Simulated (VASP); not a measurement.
# Splitting of the L valleys in zinc-blende InP under uniaxial stress along [111], from a biaxial (111) strain series

## Why I want this number

In InP the lowest conduction minimum is at Γ. The L valleys fill only when electrons are hot, confined or very dense, as in a transferred-electron device, where carriers scatter from Γ into L. Stress along [111] separates the valley on that axis from the other three, and so changes the threshold for the transfer. I have band energies for layers strained in the (111) plane. I want to extract one deformation potential from them by hand, carry it to a crystal pulled along [111], and see whether a full calculation of that case makes sense.

| quantity | symbol | value | unit | origin |
| --- | --- | --- | --- | --- |
| imposed strain along the axis [111] of the case to be predicted | $\varepsilon_{\rm ax}^*$ | 1.5 | % | imposed in the run |
| strain across the axis of the case to be predicted | $\varepsilon_{\rm tr}^*$ | −0.3480 | % | computed [1] |
| stress along the axis, tension positive | $\sigma^*$ | 1.71 | GPa | computed [1] |
| height of these valleys above the Γ minimum, unstrained | $\Delta_0^{iv}$ | 0.595 | eV | computed [2] |
| height of the lower set above the lowest Γ minimum in the strained case | $\Delta_*^{iv}$ | 0.577 | eV | computed [2] |

[1] Computed: VASP 6.6.1, plane waves and PAW, LDA, atoms relaxed at each strain.

[2] Computed: VASP 6.6.1, plane waves and PAW, TB-mBJ potential with spin-orbit coupling, on cells and atoms relaxed with LDA.

The stress and the two valley heights do not enter the splitting; I use them afterwards.

## The law

For small strain I keep only terms linear in $\varepsilon$. An L valley lies on a threefold axis $\hat a_i$, and its symmetry allows two such terms, the volume change and the stretch along the axis (Herring and Vogt):

$$\Delta E_i=\Xi_d\,\mathrm{Tr}\,\varepsilon+\Xi_u\,\hat a_i\cdot\varepsilon\cdot\hat a_i .$$

With strain $\varepsilon_n$ along a unit vector $\hat n$ and $\varepsilon_t$ across it,

$$\hat a_i\cdot\varepsilon\cdot\hat a_i=\varepsilon_t+(\varepsilon_n-\varepsilon_t)(\hat a_i\cdot\hat n)^2 .$$

For $\hat n$ along [111], $(\hat a_i\cdot\hat n)^2$ is 1 for the valley on the axis and 1/9 for each of the other three. In their difference the trace term cancels, and so does the valence top from which the energies are counted:

$$S=E([111])-E([\bar111])=\tfrac{8}{9}\,\Xi_u\,\delta,\qquad \delta=\varepsilon_n-\varepsilon_t .$$

Strain along [111] also shifts the two sublattices against each other. To first order this shift is proportional to $\delta$, so I let $\Xi_u$ include it; the atoms were relaxed in all the runs.

## The deformation potential

In the biaxial series $\varepsilon_n$ is $\varepsilon_\perp$ and $\varepsilon_t$ is $\varepsilon_\parallel$.

Biaxial (111) series: valley energies above the valence top at Γ; δ = ε⊥ − ε∥; S = E([111]) − E([−111]) (computed: VASP 6.6.1, plane waves and PAW, TB-mBJ potential with spin-orbit coupling, on cells and atoms relaxed with LDA; strains from the relaxation):

| ε∥ (%) | ε⊥ (%) | E([111]) (eV) | E([−111]) (eV) | δ (%) | S (eV) | δ² | δ·S |
| --- | --- | --- | --- | --- | --- | --- | --- |
| −1.5 | 0.948 | 2.5306 | 2.2344 | 2.448 | 0.2962 | 5.993 | 0.7251 |
| −1.0 | 0.626 | 2.4613 | 2.2666 | 1.626 | 0.1947 | 2.644 | 0.3166 |
| −0.5 | 0.309 | 2.3918 | 2.2963 | 0.809 | 0.0955 | 0.654 | 0.0773 |
| 0.5 | −0.312 | 2.2124 | 2.3054 | −0.812 | −0.0930 | 0.659 | 0.0755 |
| 1.0 | −0.612 | 2.1007 | 2.2831 | −1.612 | −0.1824 | 2.599 | 0.2940 |
| 1.5 | −0.909 | 1.9892 | 2.2582 | −2.409 | −0.2690 | 5.803 | 0.6480 |
| sum |  |  |  |  |  | 18.352 | 2.1365 |

Symmetry makes $S$ vanish at $\delta=0$, so I fit a line through the origin. The rows come in nearly matched pairs of opposite sign, so a term in $\delta^2$ almost drops out of the slope:

$$k=\frac{\sum\delta S}{\sum\delta^2}=\frac{2.1365}{18.352}=0.1164\ \text{eV per \%}.$$

The factor 100 turns percent into plain strain:

$$\Xi_u=\tfrac{9}{8}\times100\times0.1164=13.10\ \text{eV}.$$

To see what the fit averages over, I take the rows at $\varepsilon_\parallel=-1.0\,\%$ and $+1.0\,\%$ alone:

$$\Xi_u^{(c)}=112.5\times\frac{0.1947}{1.626}=13.47\ \text{eV},$$

$$\Xi_u^{(t)}=112.5\times\frac{-0.1824}{-1.612}=12.73\ \text{eV}.$$

The fitted value lies midway between them. They differ by far more than the rounding of the table allows, so the curvature is real, about 3 % either way at this strain.

## The stressed crystal

The shear measure for the pulled crystal is

$$\delta^*=\varepsilon_{\rm ax}^*-\varepsilon_{\rm tr}^*=1.500-(-0.3480)=1.848\ \%,$$

and the splitting follows:

$$S^*=\tfrac{8}{9}\times13.10\times\frac{1.848}{100}=0.2152\ \text{eV}.$$

The [111] valley goes up, and the other three form the lower set. The mean of the four is $\bar E=\tfrac14\left(E([111])+3E([\bar111])\right)$, so the lower set lies a quarter of the splitting below it:

$$\bar E-E_{\rm low}=\tfrac14\times0.2152=0.0538\ \text{eV}.$$

This is not the change in the transfer threshold. In the full calculation the height of the lower set above Γ goes from 0.595 to 0.577 eV, a fall of only 0.018 eV. The mean of the L valleys must therefore have risen against the Γ minimum by about 0.036 eV. That is the expected direction: the pulled cell is larger, and expansion lowers the Γ minimum of InP faster than the L valleys.

For use with a known stress I also want the splitting per GPa, taken from two small uniaxial strains either side of rest.

Rows of the tested kind either side of rest (computed: VASP 6.6.1, plane waves and PAW, LDA, atoms relaxed at each strain):

| imposed strain (%) | δ (%) | σ (GPa, tension +) |
| --- | --- | --- |
| −1.0 | −1.240 | −1.117 |
| 1.0 | 1.235 | 1.135 |

The differences between the rows are 2.475 % in $\delta$ and 2.252 GPa in $\sigma$. The factor 10 converts eV to meV and percent to strain:

$$\frac{\mathrm dS}{\mathrm d\sigma}=10\times\tfrac{8}{9}\times13.10\times\frac{2.475}{2.252}=128\ \text{meV/GPa}.$$

At the 1.71 GPa of the pulled crystal this gives about 0.22 eV, close to the splitting found from the strain. The agreement shows only that stress and strain are nearly proportional up to there.

## Against the full calculation

| quantity | estimate | reference | unit | estimate less reference |
| --- | --- | --- | --- | --- |
| valley splitting E([111]) − E([−111]), uniaxial stress along [111], imposed strain 1.5 % | 0.2152 | 0.2132 (a) | eV | +0.0020 (+0.9 %) |

(a) Full calculation of the withheld case, as in [2].

The reference is a separate run at the same level of theory, with a different strain tensor. It tests whether the splitting follows $\delta$ alone, whatever the volume, and whether it is linear in $\delta$. It does not test the factor 8/9, which cancels between fit and prediction because both strains have the same axis, nor does it test the functional.

The estimate is 2 meV too high. The biaxial series alone offers two readings of its curvature, because there positive $\delta$ always comes with a smaller volume:

- **A term in $\delta^2$.** The full splitting should then exceed my estimate by about 3 %. It lies below it, so this cannot be the main cause.
- **A $\Xi_u$ that falls as the volume grows.** The row at $-1.0\,\%$ has a cell about 1.4 % smaller than at rest, while the pulled crystal is about 0.8 % larger. Scaling the 3 % accordingly puts the full splitting between 1 and 2 % below my estimate.

The second reading has the right sign and roughly the right size. I regard it as argued, not shown, since one test case cannot separate it from a mixture of the two.

## What limits the accuracy

The limiting input is $\Xi_u$. Both the splitting and the drop of the lower set are proportional to it. For a deformation potential at this level I allow a rough 10 % against the real crystal, which means about 20 meV in the splitting and 5 meV in the drop. The transverse strain matters much less: a 10 % error in it changes $\delta^*$ by about 2 %. If the stress is given instead of the strain, the error of the LDA elastic response enters in proportion as well.

The linear law itself costs about 1 % here. At larger strain the neglected second-order terms grow as the square of the strain, and their share of the splitting grows in proportion to it.

Wall times in the study that this comes from, which may hold more runs than are used here (VASP, InP, 2 atoms, cutoff 450 eV), on shared hosts:

| run | level | k-mesh | hardware | runs | wall time |
| --- | --- | --- | --- | --- | --- |
| cell relaxation | LDA | 9×9×9 | 8 MPI ranks of AMD EPYC 9R14 (Zen 4) | 2 | 4 to 7.8 s each |
| relaxation of atoms | LDA | 9×9×9 | 2 MPI ranks of AMD EPYC 9R14 (Zen 4) | 22 | 9.8 to 53 s each |
| SCF and bands | TB-mBJ, spin-orbit | 7×7×7 | 2 MPI ranks of AMD EPYC 9R14 (Zen 4) | 9 | 4.8 to 11 min each |
| SCF and bands | r2SCAN, spin-orbit | 7×7×7 | 2 MPI ranks of AMD EPYC 9R14 (Zen 4) | 9 | 10 to 15 min each |
| cell relaxation | LDA | 9×9×9 | 8 MPI ranks of Intel Xeon 6975P-C (Granite Rapids) | 2 | 3.4 to 6.8 s each |
| relaxation of atoms | LDA | 9×9×9 | 2 MPI ranks of Intel Xeon 6975P-C (Granite Rapids) | 26 | 5.6 to 27 s each |
| SCF and bands | TB-mBJ, spin-orbit | 7×7×7 | 2 MPI ranks of Intel Xeon 6975P-C (Granite Rapids) | 9 | 3.1 to 6.5 min each |
